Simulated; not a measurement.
# Changed inputs in constrained RPA: Tl2OsF6 (started from the K2PtCl6 type) (Fm-3m)

Wanted: the sensitivity and cost of U and J for Tl2OsF6 (started from the K2PtCl6 type) (Fm-3m).

Calculated with an electronic-structure code; constrained RPA on PBEsol, plane waves, PAW.

Most raw output is cut from this account.

The structure was built from a prototype and need not be the compound's stable phase.

## Step 1: The starting structure

It takes space group Fm-3m (No. 225, cubic). Conventional cell: a = 8.553 Å, b = 8.553 Å, c = 8.553 Å, α = 90.00°, β = 90.00°, γ = 90.00°. Nearest to Tl lie 12 F at 3.03 Å. Os has 6 F at 1.95 Å nearest. F has 1 Os at 1.95 Å nearest. Farther neighbours and most contacts between anions are not listed.

The structure was relaxed with PBEsol. The structure type comes from a generator and need not be one that this composition takes. The structure was generated from a model, not taken from a measurement. The runs that relaxed it are not among those shown. The program's search for lower electronic states was switched off, so nothing shows that the state found is the lowest. Spin-orbit coupling is left out unless a step names it. The default PAW set here is soft_2. Its files were made with PBE.

## Step 2: Base: Os t2g, bands v2 to c1, 4×4×4 mesh, medium accuracy

Constrained RPA screens the interaction with every transition except those inside the target bands, which a later many-body model would treat itself.

input.yaml reads:

```yaml
crystal:
  lattice:
    - [0.0, 4.27669485, 4.27669485]
    - [4.27669485, 0.0, 4.27669485]
    - [4.27669485, 4.27669485, 0.0]
  atoms:
    - { symbol: Tl, position: [0.25, 0.25, 0.25] }
    - { symbol: Tl, position: [0.75, 0.75, 0.75] }
    - { symbol: Os, position: [0.0, 0.0, 0.0] }
    - { symbol: F, position: [0.2275505318, 0.2275505318, 0.7724494682] }
    - { symbol: F, position: [0.7724494682, 0.7724494682, 0.2275505318] }
    - { symbol: F, position: [0.2275505318, 0.7724494682, 0.2275505318] }
    - { symbol: F, position: [0.7724494682, 0.2275505318, 0.7724494682] }
    - { symbol: F, position: [0.7724494682, 0.2275505318, 0.2275505318] }
    - { symbol: F, position: [0.2275505318, 0.7724494682, 0.7724494682] }
kpoints:
  mp_grid: { grid: [8, 8, 8] }
hamiltonian:
  xc: pbesol
scf:
  occupations: { method: gaussian, width: 0.08 }
  n_extra_bands: 19
  max_iter: 150
  lower_state_search: "off"
output:
  crpa:
    kmesh: [4, 4, 4]
    target_bands: [v2, c1]
    projections: [{ species: Os, l: d, shell: 5, orbitals: [dxz, dyz, dxy] }]
  local_orbitals:
    kmesh: [8, 8, 8]
    orbitals: [{ species: Os, l: d, shell: 5, orbitals: [dxz, dyz, dxy] }]
    window: { bands: [v2, c1] }
    seedname: lo
```

On the command line:

```
> dft run input.yaml --threads 4 --pin off --max-ram 14745MiB --backend cpu --events-out ev --progress --plain --runs-dir out
```

Elapsed: 86 s, on 4 threads of Arm Neoverse V2, shared host; peak memory 1.2 GiB.

Numbers from this step:

* U: 4.459 eV
* U prime (inter-orbital): 3.746 eV
* J: 0.3024 eV
* bare V: 12.20 eV
* bare J: 0.4263 eV
* stated bound on U: 0.01556 eV
* U over bare V: 0.3656
* electrons in the window: 4.000
* head of the constrained inverse dielectric matrix: 0.3410
* least eigenvalue of the projection's overlap: 0.6804
* target functions: 3
* bands in the sums: 86
* r.m.s. miss of the model bands: 2.21e-5 eV
* width of the target bands: 0.2522 eV
* weight of the projected orbitals in the window: 0.7168

On the Os t2g shell, screening brings the on-site interaction from 12.2 eV down to U = 4.46 eV.

## Step 3: Changed: 2×2×2 mesh

input.yaml: that of step 2 with these lines changed.

```diff
@@ -26,9 +26,4 @@
   crpa:
-    kmesh: [4, 4, 4]
+    kmesh: [2, 2, 2]
     target_bands: [v2, c1]
     projections: [{ species: Os, l: d, shell: 5, orbitals: [dxz, dyz, dxy] }]
-  local_orbitals:
-    kmesh: [8, 8, 8]
-    orbitals: [{ species: Os, l: d, shell: 5, orbitals: [dxz, dyz, dxy] }]
-    window: { bands: [v2, c1] }
-    seedname: lo
```

Run time: 15 s. Hardware: 4 threads; peak memory 0.9 GiB.

This step gave:

| Property | Result |
| --- | --- |
| U | 4.453 eV |
| U prime (inter-orbital) | 3.739 eV |
| J | 0.3019 eV |
| bare V | 12.28 eV |
| bare J | 0.4257 eV |
| stated bound on U | 0.01575 eV |
| U over bare V | 0.3626 |
| electrons in the window | 4.000 |
| head of the constrained inverse dielectric matrix | 0.3268 |
| least eigenvalue of the projection's overlap | 0.6804 |
| target functions | 3 |
| bands in the sums | 86 |
| width of the target bands | 0.2522 eV |
| weight of the projected orbitals in the window | 0.7168 |

On the Os t2g shell, screening brings the on-site interaction from 12.3 eV down to U = 4.45 eV.

## Step 4: Changed: sums over states on smooth products

input.yaml: that of step 3 with these lines changed.

```diff
@@ -26,4 +26,8 @@
   crpa:
-    kmesh: [2, 2, 2]
+    kmesh: [4, 4, 4]
     target_bands: [v2, c1]
     projections: [{ species: Os, l: d, shell: 5, orbitals: [dxz, dyz, dxy] }]
+    accuracy: sum_over_states
+    pair_densities: pseudo
+    n_empty_bands: 84
+    ecut_chi: 136
```

Wall time 25 s (4 threads); peak memory 0.93 GiB.

This variant gives U = 4.61 eV against 4.46 eV. It is a finite sum over empty states with no bound on its error and stays out of the table below.

## Step 5: Changed: smooth pair densities

input.yaml: that of step 4 with these lines changed.

```diff
@@ -29,5 +29,2 @@
     projections: [{ species: Os, l: d, shell: 5, orbitals: [dxz, dyz, dxy] }]
-    accuracy: sum_over_states
     pair_densities: pseudo
-    n_empty_bands: 84
-    ecut_chi: 136
```

Elapsed: 1.9 min, on 4 threads; peak memory 1 GiB; 7.3 min of CPU time.

Numbers from this step:

- U: 4.479 eV
- U prime (inter-orbital): 3.743 eV
- J: 0.3128 eV
- bare V: 12.20 eV
- bare J: 0.4263 eV
- stated bound on U: 0.001889 eV
- U over bare V: 0.3673
- electrons in the window: 4.000
- head of the constrained inverse dielectric matrix: 0.3411
- least eigenvalue of the projection's overlap: 0.6804
- target functions: 3
- bands in the sums: 86
- width of the target bands: 0.2522 eV
- weight of the projected orbitals in the window: 0.7168

On the Os t2g shell, screening brings the on-site interaction from 12.2 eV down to U = 4.48 eV.

## Step 6: Changed: more bands than orbitals

input.yaml: that of step 5 with these lines changed.

```diff
@@ -27,4 +27,3 @@
     kmesh: [4, 4, 4]
-    target_bands: [v2, c1]
+    target_bands: [v2, c2]
     projections: [{ species: Os, l: d, shell: 5, orbitals: [dxz, dyz, dxy] }]
-    pair_densities: pseudo
```

Elapsed: 0.12 s, on 4 threads; peak memory 0.097 GiB.

The program refused the input before any cycle.

The program's message: “Error: invalid value for `output.crpa.projections`: 3 orbital(s) selected but the target window spans 4 band(s); name one orbital per band of it”

The fault put into this input: more bands than orbitals.

## Step 7: Changed: LDA

This step: constrained RPA on LDA, plane waves, PAW.

input.yaml: that of step 6 with these lines changed.

```diff
@@ -18,3 +18,3 @@
 hamiltonian:
-  xc: pbesol
+  xc: lda
 scf:
@@ -27,3 +27,3 @@
     kmesh: [4, 4, 4]
-    target_bands: [v2, c2]
+    target_bands: [v2, c1]
     projections: [{ species: Os, l: d, shell: 5, orbitals: [dxz, dyz, dxy] }]
```

Elapsed: 86 s, on 4 threads; peak memory 1.2 GiB.

This step gave:

```yaml
u: 4.397 eV
u_prime_inter_orbital: 3.687 eV
j: 0.3011 eV
bare_v: 12.17 eV
bare_j: 0.4247 eV
stated_bound_on_u: 0.01526 eV
u_over_bare_v: 0.3613
electrons_in_the_window: 4.000
head_of_the_constrained_inverse_dielectric_matrix: 0.3357
least_eigenvalue_of_the_projection_s_overlap: 0.6793
target_functions: 3
bands_in_the_sums: 86
width_of_the_target_bands: 0.2606 eV
weight_of_the_projected_orbitals_in_the_window: 0.7167
```

On the Os t2g shell, screening brings the on-site interaction from 12.2 eV down to U = 4.40 eV.

## Step 8: Changed: volume +6 %

This step: constrained RPA on PBEsol, plane waves, PAW.

The cell differs from the one that the last finished run ended in (a 6.048 → 6.167 Å, b 6.048 → 6.167 Å, c 6.048 → 6.167 Å).

input.yaml: that of step 7 with these lines changed.

```diff
@@ -2,5 +2,5 @@
   lattice:
-    - [0.0, 4.27669485, 4.27669485]
-    - [4.27669485, 0.0, 4.27669485]
-    - [4.27669485, 4.27669485, 0.0]
+    - [0.0, 4.3605729066, 4.3605729066]
+    - [4.3605729066, 0.0, 4.3605729066]
+    - [4.3605729066, 4.3605729066, 0.0]
   atoms:
@@ -18,3 +18,3 @@
 hamiltonian:
-  xc: lda
+  xc: pbesol
 scf:
@@ -29 +29,6 @@
     projections: [{ species: Os, l: d, shell: 5, orbitals: [dxz, dyz, dxy] }]
+  local_orbitals:
+    kmesh: [8, 8, 8]
+    orbitals: [{ species: Os, l: d, shell: 5, orbitals: [dxz, dyz, dxy] }]
+    window: { bands: [v2, c1] }
+    seedname: lo
```

It took 93 s on 4 threads; peak memory 1.2 GiB.

This step gave:

| Item | Value |
| --- | --- |
| U | 4.523 eV |
| U prime (inter-orbital) | 3.805 eV |
| J | 0.3024 eV |
| bare V | 12.20 eV |
| bare J | 0.4280 eV |
| stated bound on U | 0.01627 eV |
| U over bare V | 0.3707 |
| electrons in the window | 4.000 |
| head of the constrained inverse dielectric matrix | 0.3535 |
| least eigenvalue of the projection's overlap | 0.6882 |
| target functions | 3 |
| bands in the sums | 86 |
| r.m.s. miss of the model bands | 2.72e-5 eV |
| width of the target bands | 0.2138 eV |
| weight of the projected orbitals in the window | 0.7210 |

On the Os t2g shell, screening brings the on-site interaction from 12.2 eV down to U = 4.52 eV.

## Step 9: Side by side

Times are wall times on 4 threads of Arm Neoverse V2, shared host, good to a factor of about two.

| run | bare V (eV) | U (eV) | J (eV) | bound on U (eV) | width (eV) | time |
| --- | --- | --- | --- | --- | --- | --- |
| target window | 12.20 | 4.459 | 0.302 | 0.0156 | 0.25 | 86 s |
| 2×2×2 mesh | 12.28 | 4.453 | 0.302 | 0.0158 | 0.25 | 15 s |
| smooth pair densities | 12.20 | 4.479 | 0.313 | 0.0019 | 0.25 | 1.9 min |
| LDA | 12.17 | 4.397 | 0.301 | 0.0153 | 0.26 | 86 s |
| volume +6 % | 12.20 | 4.523 | 0.302 | 0.0163 | 0.21 | 93 s |

## Step 10: Outcome

| Property | Result |
| --- | --- |
| target window | U 4.46 eV, J 0.30 eV |
| 2×2×2 mesh | U 4.45 eV, J 0.30 eV |
| smooth pair densities | U 4.48 eV, J 0.31 eV |
| LDA | U 4.40 eV, J 0.30 eV |
| volume +6 % | U 4.52 eV, J 0.30 eV |

What this shows: 2×2×2 mesh moves U by −0.01 eV (within the solver's bounds, for the mean over orbitals) at 0.17 times the time. Smooth pair densities moves U by +0.02 eV. LDA moves U by −0.06 eV. Volume +6 % moves U by +0.06 eV. The printed bound covers the solver alone, not the mesh, and no denser mesh than the base was run. The parent state is non-magnetic and the interaction static (zero frequency); U depends on the window and the orbitals, so it belongs to this model alone. Spin-orbit coupling, which is strong for atoms this heavy, is left out.

[Paths, hosts, dates, memory and timing lines, banners, echoed tables and standing remarks are left out of the program output.]

[Logs are printed without paths, hosts, clocks, repeated set-up lines and the standing remarks that a program may print on its own settings, such as how far it seeks lower states.]

[Runs of the session that timed out or met a known fault of the program may be left out.]

[Hosts, paths, dates, database ids (printed as entryN), source tags and the programs' standing remarks are cut or masked in the printed files.]
